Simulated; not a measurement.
**SnSe2 monolayer (1T) under uniaxial strain along the armchair direction, normal to a, with the width clamped**

Wanted: the shifts of the zone-centre modes of SnSe2 monolayer (1T) with strain.

Main program and level: unnamed code; DFT PBE, scalar-relativistic, plane waves, PAW; PAW set soft_1.

Report form: the programs' logs are mostly left out.

### Step 1. The starting structure

The cell holds 3 atoms: 1 Sn and 2 Se. Cell: a = 3.800 Å, b = 3.800 Å, c = 29.927 Å, α = 90.0°, β = 90.0°, γ = 120.0°. Vacuum lies along c. The height across the vacuum is the one that the program set for its solve, not the one typed.

### Step 2. A rough relaxation first

The start is far from rest, so a relaxation with loose tolerances brings it close first. The program lengthens the typed cell of 20.0 Å along the normal to 29.9 Å, as its cut-off of the electrostatics needs, and moves no atom.

input.yaml

```yaml
crystal:
  lattice:
    - [3.8, 0.0, 0.0]
    - [-1.9, 3.2909, 0.0]
    - [0.0, 0.0, 20.0]
  atoms:
    - { symbol: Sn, position: [0.0, 0.0, 0.5] }
    - { symbol: Se, position: [0.333333, 0.666667, 0.57659] }
    - { symbol: Se, position: [0.666667, 0.333333, 0.42341] }
  periodic: [true, true, false]
kpoints:
  mp_grid: { grid: [6, 6, 1] }
hamiltonian:
  xc: pbe
  pseudopotentials: { kind: paw, paw: { folder: soft_1 } }
scf:
  occupations: { method: gaussian, width: 0.1 }
output:
  forces: true
  stress: true
  eigenvalues: true
relax:
  adjacent_minimum: "off"
  f_tol: 0.05
  max_steps: 80
  cell: { stress_2d_tol: 0.02 }
```

Run with:

```sh
> dft run input.yaml --threads 4 --pin off --max-ram 16384MiB --backend cpu --events-out ev --progress --plain --runs-dir out
```

Wall time 9.1 s (4 threads of Arm Neoverse V2, shared host); peak memory 0.69 GiB.

Step by step:

```csv
step,energy less that of the first step (eV),largest force component (eV/Å),volume (Å³)
1,0.0000,0.8619,374.25
2,0.0457,1.0343,379.74
3,-0.0909,0.1004,386.31
4,-0.0924,0.0151,387.84
5,-0.0925,0.0000,388.47
6*,-0.0927,0.0000,388.47
```

Relaxation steps marked * repeat the geometry before them on a plane-wave basis chosen anew for their cell, so energy and pressure can jump there. Relaxation step 2 was tried and not accepted.

The run keeps the 12 symmetry operations that it works with, so distortions that break them were not tested.

```csv
cell as run,before,after,change
a (Å),3.800,3.872,+1.9 %
b (Å),3.800,3.872,+1.9 %
```

The atoms that moved most (Å, along periodic axes as changes of fractional coordinates times the final cell, across vacuum about the mean position):

```csv
atom,dx,dy,dz,length
Se3,0.000,0.000,-0.061,0.061
Se2,0.000,0.000,0.061,0.061
```

The relaxed structure:

```cif
data_structure
_symmetry_space_group_name_H-M 'P 1'
_symmetry_Int_Tables_number 1
_cell_length_a 3.8715
_cell_length_b 3.8715
_cell_length_c 29.9272
_cell_angle_alpha 90.000
_cell_angle_beta 90.000
_cell_angle_gamma 120.000
_cell_volume 388.47
loop_
_atom_site_label
_atom_site_type_symbol
_atom_site_fract_x
_atom_site_fract_y
_atom_site_fract_z
_atom_site_occupancy
Sn1 Sn 0.00000 0.00000 0.33414 1
Se2 Se 0.33333 0.66667 0.38738 1
Se3 Se 0.66667 0.33333 0.28091 1
```

Numbers from this step:

```yaml
gap_on_the_k_mesh: 0.8004 eV
area_per_atom: 4.327 Å²
```

The relaxation ends with a largest force component of 4.6e-5 eV/Å.

### Step 3. Relaxation

Harmonic phonons are second derivatives at a point where the forces vanish, and they are wanted at zero stress, so atoms and cell are relaxed first.

input.yaml

```yaml
crystal:
  lattice:
    - [3.8715251764, 0.0, 0.0]
    - [-1.9357625882, 3.3528391542, 0.0]
    - [0.0, 0.0, 29.9272]
  atoms:
    - { symbol: Sn, position: [0.0, 0.0, 0.3341441899] }
    - { symbol: Se, position: [0.3333333333, 0.6666666667, 0.387376725] }
    - { symbol: Se, position: [0.6666666667, 0.3333333333, 0.2809116548] }
  periodic: [true, true, false]
kpoints:
  mp_grid: { grid: [9, 9, 1] }
hamiltonian:
  xc: pbe
  pseudopotentials: { kind: paw, paw: { folder: soft_1 } }
scf:
  occupations: { method: gaussian, width: 0.02 }
output:
  forces: true
  stress: true
  eigenvalues: true
  write_density: true
  write_potential: true
  elf: true
  volumetric_format: npy
relax:
  adjacent_minimum: "off"
  f_tol: 0.005
  max_steps: 80
  cell: { stress_2d_tol: 0.02 }
```

It took 13 s on 4 threads; peak memory 0.75 GiB; 48 s of CPU time.

Little changed from the start: no atom moved by 0.005 Å and no cell edge by 0.1 %.

Numbers from this step:

```yaml
gap_on_the_k_mesh: 0.8460 eV
area_per_atom: 4.32 Å²
```

Electrostatic potential energy in the ac plane at fractional y = 0.333, with atoms of Se within 0.2 Å of it. With pseudopotentials it is smooth inside the atoms' cores, unlike the true potential.

Ten even steps from '0' (-10 eV) to '9' (0 eV), each cell a mean:
```
99999999999999
99999999999999
99999999999999
99999999999999
99999999999999
99999999999999
99999999999999
99999999999999
99999999999999
99999999999999
99999999999999
99999999999999
99999999999999
99999999999999
54335678888887
21012467777765
33233321122123
78887410244003
99999998878899
99999999999999
99999999999999
99999999999999
99999999999999
99999999999999
```
Columns run along a (3.9 Å; values clipped at the 3rd and 97th percentile), rows up along c (29.9 Å). Atoms in or near the plane, at fractional coordinates: Se at (0.67, 0.28).

ELF in the ac plane at fractional y = 0.333, with atoms of Se within 0.2 Å of it. It is the smooth field of the valence electrons, not physical close to the nuclei.

Ten even steps from '0' (0.00) to '9' (0.79), each cell a mean:
```
00000000000000
00000000000000
00000000000000
00000000000000
00000000000000
00000000000000
00000000000000
00000000000000
00000000000000
00000000000000
00000000000000
00000000000000
00000000000000
45554210000002
79998631000025
45555321101123
53234678767887
62015899766899
20001367888764
00000000111000
00000000000000
00000000000000
00000000000000
00000000000000
```
Columns run along a (3.9 Å), rows up along c (29.9 Å). Atoms in or near the plane, at fractional coordinates: Se at (0.67, 0.28).

Valence density in the ac plane at fractional y = 0.333, with atoms of Se within 0.2 Å of it. It is the smooth field of the valence electrons, not physical close to the nuclei.

Values in e/Å³, 24 rows by 14 columns, each cell a mean:
```
 0  0  0  0  0  0  0  0  0  0  0  0  0  0
 0  0  0  0  0  0  0  0  0  0  0  0  0  0
 0  0  0  0  0  0  0  0  0  0  0  0  0  0
 0  0  0  0  0  0  0  0  0  0  0  0  0  0
 0  0  0  0  0  0  0  0  0  0  0  0  0  0
 0  0  0  0  0  0  0  0  0  0  0  0  0  0
 0  0  0  0  0  0  0  0  0  0  0  0  0  0
 0  0  0  0  0  0  0  0  0  0  0  0  0  0
 0  0  0  0  0  0  0  0  0  0  0  0  0  0
 0  0  0  0  0  0  0  0  0  0  0  0  0  0
 0  0  0  0  0  0  0  0  0  0  0  0  0  0
 0  0  0  0  0  0  0  0  0  0  0  0  0  0
 0  0  0  0  0  0  0  0  0  0  0  0  0  0
 0  0  0  0  0  0  0  0  0  0  0  0  0  0
 0  0  0  0  0  0  0  0  0  0  0  0  0  0
 0  0  0  0  0  0  0  0  0  0  0  0  0  0
 0  0  0  0  0  0  0  1  2  4  3  1  0  0
 0  0  0  0  0  0  0  2  8 19 13  3  1  0
 0  0  0  0  0  0  0  0  0  0  0  0  0  0
 0  0  0  0  0  0  0  0  0  0  0  0  0  0
 0  0  0  0  0  0  0  0  0  0  0  0  0  0
 0  0  0  0  0  0  0  0  0  0  0  0  0  0
 0  0  0  0  0  0  0  0  0  0  0  0  0  0
 0  0  0  0  0  0  0  0  0  0  0  0  0  0
```
Columns run along a (3.9 Å), rows up along c (29.9 Å). Atoms in or near the plane, at fractional coordinates: Se at (0.67, 0.28).

### Step 4. Tight relaxation

Phonons need small forces and stress, so the relaxation is finished with tight tolerances on 9×9×1 k points.

input.yaml, the sections that differ from step 3:

```yaml
crystal:
  lattice:
    - [3.8683778695, 0.0, 0.0]
    - [-1.9341889347, 3.3501135064, 0.0]
    - [0.0, 0.0, 29.9272]
  atoms:
    - { symbol: Sn, position: [0.0, 0.0, 0.3341441899] }
    - { symbol: Se, position: [0.3333333333, 0.6666666667, 0.3874337225] }
    - { symbol: Se, position: [0.6666666667, 0.3333333333, 0.2808546573] }
  periodic: [true, true, false]
scf:
  occupations: { method: fixed }
relax:
  adjacent_minimum: "off"
  f_tol: 0.001
  max_steps: 60
  cell: { stress_2d_tol: 0.002 }
# kpoints, hamiltonian, output: as in step 3
```

Wall time 12 s (4 threads); peak memory 0.75 GiB.

Little changed from the start: no atom moved by 0.005 Å and no cell edge by 0.1 %.

Numbers from this step:

```
gap on the k-mesh : 0.8455 eV
```

Electrostatic potential energy in the ac plane at fractional y = 0.000, with atoms of Sn within 0.2 Å of it. With pseudopotentials it is smooth inside the atoms' cores, unlike the true potential.

Ten even steps from '_' (-11 eV) to '@' (0 eV), each cell a mean:
```
@@@@@@@@@@@@@@@@@@@@@@@@@@@@
@@@@@@@@@@@@@@@@@@@@@@@@@@@@
@@@@@@@@@@@@@@@@@@@@@@@@@@@@
@@@@@@@@@@@@@@@@@@@@@@@@@@@@
@@@@@@@@@@@@@@@@@@@@@@@@@@@@
@@@@@@@@@@@@@@@@@@@@@@@@@@@@
@@@@@@@@@@@@@@@@@@@@@@@@@@@@
@@@@@@@@@@@@@@@@@@@@@@@@@@@@
@@@@@@@@@@@@@@@@@@@@@@@@@@@@
@@@@@@@@@@@@@@@@@@@@@@@@@@@@
@@@@@@@@@@@@@@@@@@@@@@@@@@@@
@@@@@@@@@@@@@@@@@@@@@@@@@@@@
@@@@@@@@@@@@@@@@@@@@@@@@@@@@
@@@@@@@@@@@@@@@@@@@@@@@@@@@@
****####**++======**######**
==::____::++******==..____::
::____..--++++++++==::..__..
%%%%%%%%##**++==++**##%%%%%%
@@@@@@@@@@@@@@@@@@@@@@@@@@@@
@@@@@@@@@@@@@@@@@@@@@@@@@@@@
@@@@@@@@@@@@@@@@@@@@@@@@@@@@
@@@@@@@@@@@@@@@@@@@@@@@@@@@@
@@@@@@@@@@@@@@@@@@@@@@@@@@@@
@@@@@@@@@@@@@@@@@@@@@@@@@@@@
```
Columns run along a (3.9 Å; values clipped at the 3rd and 97th percentile), rows up along c (29.9 Å). Atoms in or near the plane, at fractional coordinates: Sn at (0.00, 0.33).

Valence density in the ac plane at fractional y = 0.000, with atoms of Sn within 0.2 Å of it. It is the smooth field of the valence electrons, not physical close to the nuclei.

Values in units of 1e0 e/Å³, 24 rows by 14 columns, each cell a mean:
```
0.0 0.0 0.0 0.0 0.0 0.0 0.0 0.0 0.0 0.0 0.0 0.0 0.0 0.0
0.0 0.0 0.0 0.0 0.0 0.0 0.0 0.0 0.0 0.0 0.0 0.0 0.0 0.0
0.0 0.0 0.0 0.0 0.0 0.0 0.0 0.0 0.0 0.0 0.0 0.0 0.0 0.0
0.0 0.0 0.0 0.0 0.0 0.0 0.0 0.0 0.0 0.0 0.0 0.0 0.0 0.0
0.0 0.0 0.0 0.0 0.0 0.0 0.0 0.0 0.0 0.0 0.0 0.0 0.0 0.0
0.0 0.0 0.0 0.0 0.0 0.0 0.0 0.0 0.0 0.0 0.0 0.0 0.0 0.0
0.0 0.0 0.0 0.0 0.0 0.0 0.0 0.0 0.0 0.0 0.0 0.0 0.0 0.0
0.0 0.0 0.0 0.0 0.0 0.0 0.0 0.0 0.0 0.0 0.0 0.0 0.0 0.0
0.0 0.0 0.0 0.0 0.0 0.0 0.0 0.0 0.0 0.0 0.0 0.0 0.0 0.0
0.0 0.0 0.0 0.0 0.0 0.0 0.0 0.0 0.0 0.0 0.0 0.0 0.0 0.0
0.0 0.0 0.0 0.0 0.0 0.0 0.0 0.0 0.0 0.0 0.0 0.0 0.0 0.0
0.0 0.0 0.0 0.0 0.0 0.0 0.0 0.0 0.0 0.0 0.0 0.0 0.0 0.0
0.0 0.0 0.0 0.0 0.0 0.0 0.0 0.0 0.0 0.0 0.0 0.0 0.0 0.0
0.0 0.0 0.0 0.0 0.0 0.0 0.0 0.0 0.0 0.0 0.0 0.0 0.0 0.0
0.1 0.1 0.1 0.1 0.2 0.2 0.3 0.3 0.3 0.2 0.2 0.1 0.1 0.1
6.0 4.4 1.9 0.6 0.3 0.2 0.2 0.2 0.2 0.2 0.3 0.8 2.7 4.9
3.6 2.6 1.1 0.4 0.2 0.2 0.2 0.2 0.2 0.2 0.3 0.5 1.6 2.9
0.0 0.1 0.1 0.1 0.1 0.2 0.2 0.2 0.2 0.2 0.1 0.1 0.1 0.1
0.0 0.0 0.0 0.0 0.0 0.0 0.0 0.0 0.0 0.0 0.0 0.0 0.0 0.0
0.0 0.0 0.0 0.0 0.0 0.0 0.0 0.0 0.0 0.0 0.0 0.0 0.0 0.0
0.0 0.0 0.0 0.0 0.0 0.0 0.0 0.0 0.0 0.0 0.0 0.0 0.0 0.0
0.0 0.0 0.0 0.0 0.0 0.0 0.0 0.0 0.0 0.0 0.0 0.0 0.0 0.0
0.0 0.0 0.0 0.0 0.0 0.0 0.0 0.0 0.0 0.0 0.0 0.0 0.0 0.0
0.0 0.0 0.0 0.0 0.0 0.0 0.0 0.0 0.0 0.0 0.0 0.0 0.0 0.0
```
Columns run along a (3.9 Å), rows up along c (29.9 Å). Atoms in or near the plane, at fractional coordinates: Sn at (0.00, 0.33).

ELF in the ac plane at fractional y = 0.000, with atoms of Sn within 0.2 Å of it. It is the smooth field of the valence electrons, not physical close to the nuclei.

Ten even steps from '_' (0.00) to '@' (0.71), each cell a mean:
```
____________________________
____________________________
____________________________
____________________________
____________________________
____________________________
____________________________
____________________________
____________________________
____________________________
____________________________
____________________________
____________________________
______..--++****++==::______
....::==##@@@@@@@@%%**--::..
....::--==++======++==--::..
::::--==++**********++==::::
__....==**@@@@@@@@%%**--....
________::--======--..______
____________________________
____________________________
____________________________
____________________________
____________________________
```
Columns run along a (3.9 Å), rows up along c (29.9 Å). Atoms in or near the plane, at fractional coordinates: Sn at (0.00, 0.33).

The largest force component left is 0.0063 meV/Å, within the tolerances set.

### Step 5. Zone-centre response at rest

The force constants come from the linear response of the density to a displacement.

The modes at rest are the reference of the series.

input.yaml, the sections that differ from step 4:

```yaml
crystal:
  lattice:
    - [3.8683279779, 0.0, 0.0]
    - [-1.9341639889, 3.350070299, 0.0]
    - [0.0, 0.0, 29.9272]
  atoms:
    - { symbol: Sn, position: [0.0, 0.0, 0.3341441899] }
    - { symbol: Se, position: [0.3333333333, 0.6666666667, 0.3874388297] }
    - { symbol: Se, position: [0.6666666667, 0.3333333333, 0.2808495501] }
  periodic: [true, true, false]
output:
  eigenvalues: true
phonons:
  method: dfpt
# kpoints, hamiltonian, scf: as in step 4
# relax: removed
```

The job ended after 50 s (4 threads; peak memory 1.4 GiB).

Numbers from this step:

| Quantity | Value |
| --- | --- |
| sum-rule residual before enforcement | 4.25e-5 eV/Å² |
| point group | -3m |
| highest optical mode at the zone centre (no LO-TO term) | 248.0 cm⁻¹ |
| lowest optical zone-centre mode | 104.4 cm⁻¹ |

Without the LO-TO term. Patterns of degenerate modes are one choice out of their space. Modes at Γ, with each element's share of the kinetic energy:

```csv
mode,frequency (cm⁻¹),symmetry,Sn %,Se %
1,0.0,acoustic,43,57
2,0.0,acoustic,43,57
3,0.0,acoustic,43,57
4,104.4,Eg,0,100
5,104.4,Eg,0,100
6,137.8,Eu,57,43
7,137.8,Eu,57,43
8,176.7,A1g,0,100
9,248.0,A2u,57,43
```

Displacements in mode 5 (104.4 cm⁻¹), the largest set to 1:
```
Sn1  0.00  0.00  0.00
Se2  0.16  1.00  0.00
Se3 -0.16 -1.00  0.00
```

Displacements in mode 7 (137.8 cm⁻¹), the largest set to 1:
```
Sn1  0.00  1.00  0.00
Se2  0.00 -0.75  0.00
Se3  0.00 -0.75  0.00
```

Before it was imposed, the acoustic sum rule was missed by 4.2e-5 eV/Å². Small misses are needed for a sound result but don't prove that mesh and cutoff are converged. The lowest optical mode is real, 104 cm⁻¹.

### Step 6. A member of the series: uniaxial strain of +5 % along the armchair direction, normal to a, with the width clamped

The cell takes a uniaxial strain of +5 % along the armchair direction, normal to a, with the width clamped. The cell is held, and the atoms relax in it.

input.yaml

```yaml
crystal:
  lattice:
    - [3.8683279779, 0.0, 0.0]
    - [-1.9341639889, 3.517573814, 0.0]
    - [0.0, 0.0, 29.9272]
  atoms:
    - { symbol: Sn, position: [0.0, 0.0, 0.3341441899] }
    - { symbol: Se, position: [0.3336512003, 0.6673024007, 0.3866115039] }
    - { symbol: Se, position: [0.6663487997, 0.3326975993, 0.2816768759] }
  periodic: [true, true, false]
kpoints:
  mp_grid: { grid: [9, 9, 1] }
hamiltonian:
  xc: pbe
  pseudopotentials: { kind: paw, paw: { folder: soft_1 } }
scf:
  occupations: { method: gaussian, width: 0.02 }
output:
  forces: true
  stress: true
  eigenvalues: true
relax:
  adjacent_minimum: "off"
  f_tol: 0.001
  max_steps: 60
```

Elapsed: 17 s, on 4 threads; peak memory 0.79 GiB.

Relaxation path:

```csv
step,energy less that of the first step (eV),largest force component (eV/Å)
1,0.0000,0.0511
2,0.0007,0.0916
3,-0.0003,0.0044
4,-0.0003,0.0001
```

Relaxation step 2 was tried and not accepted.

The run keeps the 4 symmetry operations that it works with, so distortions that break them were not tested.

The relaxed structure:

```xyz
3
Lattice="3.8683 0.0000 0.0000 -1.9342 3.5176 0.0000 0.0000 0.0000 29.9272" Properties=species:S:1:pos:R:3
Sn    0.0000    0.0000   10.0000
Se    0.0000    2.3502   11.5640
Se    1.9342    1.1673    8.4360
```

Numbers from this step:

```yaml
gap_on_the_k_mesh: 0.7337 eV
area_per_atom: 4.536 Å²
```

The largest force component left is 0.076 meV/Å.

### Step 7. Modes of this member: uniaxial strain of +5 % along the armchair direction, normal to a, with the width clamped

The zone-centre modes follow for uniaxial strain of +5 % along the armchair direction, normal to a, with the width clamped.

input.yaml, the sections that differ from step 6:

```yaml
crystal:
  lattice:
    - [3.8683279779, 0.0, 0.0]
    - [-1.9341639889, 3.517573814, 0.0]
    - [0.0, 0.0, 29.9272]
  atoms:
    - { symbol: Sn, position: [0.0, 0.0, 0.3341441899] }
    - { symbol: Se, position: [0.334071182, 0.6681423639, 0.386404183] }
    - { symbol: Se, position: [0.665928818, 0.3318576361, 0.2818841968] }
  periodic: [true, true, false]
scf:
  occupations: { method: fixed }
output:
  eigenvalues: true
phonons:
  method: dfpt
# kpoints, hamiltonian: as in step 6
# relax: removed
```

The job ended after 63 s (4 threads; peak memory 1.4 GiB; 4 min of CPU time).

Numbers from this step:

| Item | Value |
| --- | --- |
| sum-rule residual before enforcement | 5.43e-5 eV/Å² |
| point group | 2/m |
| highest optical mode at the zone centre (no LO-TO term) | 237.0 cm⁻¹ |
| lowest optical zone-centre mode | 101.1 cm⁻¹ |

Without the LO-TO term. Patterns of degenerate modes are one choice out of their space. Modes at Γ, with each element's share of the kinetic energy:

```csv
mode,frequency (cm⁻¹),symmetry,Sn %,Se %
1,0.0,acoustic,43,57
2,0.0,acoustic,43,57
3,0.0,acoustic,43,57
4,101.1,Ag,0,100
5,104.6,Bg,0,100
6,115.5,Bu,57,43
7,140.3,Au,57,43
8,167.8,Ag,0,100
9,237.0,Bu,57,43
```

The lowest optical mode is real, 101 cm⁻¹, and the highest lies at 237.0 cm⁻¹.

For the highest optical mode at the zone centre (no LO-TO term), step 5 gave 248 cm⁻¹; this run, with strain 5 %, gives 237 cm⁻¹ (-4 %).

(Continued in part 2 of 2.)

[Logs are printed without paths, hosts, clocks, repeated set-up lines and the standing remarks that a program may print on its own settings, such as how far it seeks lower states.]

[Hosts, paths, dates, database ids (printed as entryN), source tags and the programs' standing remarks are cut or masked in the printed files.]
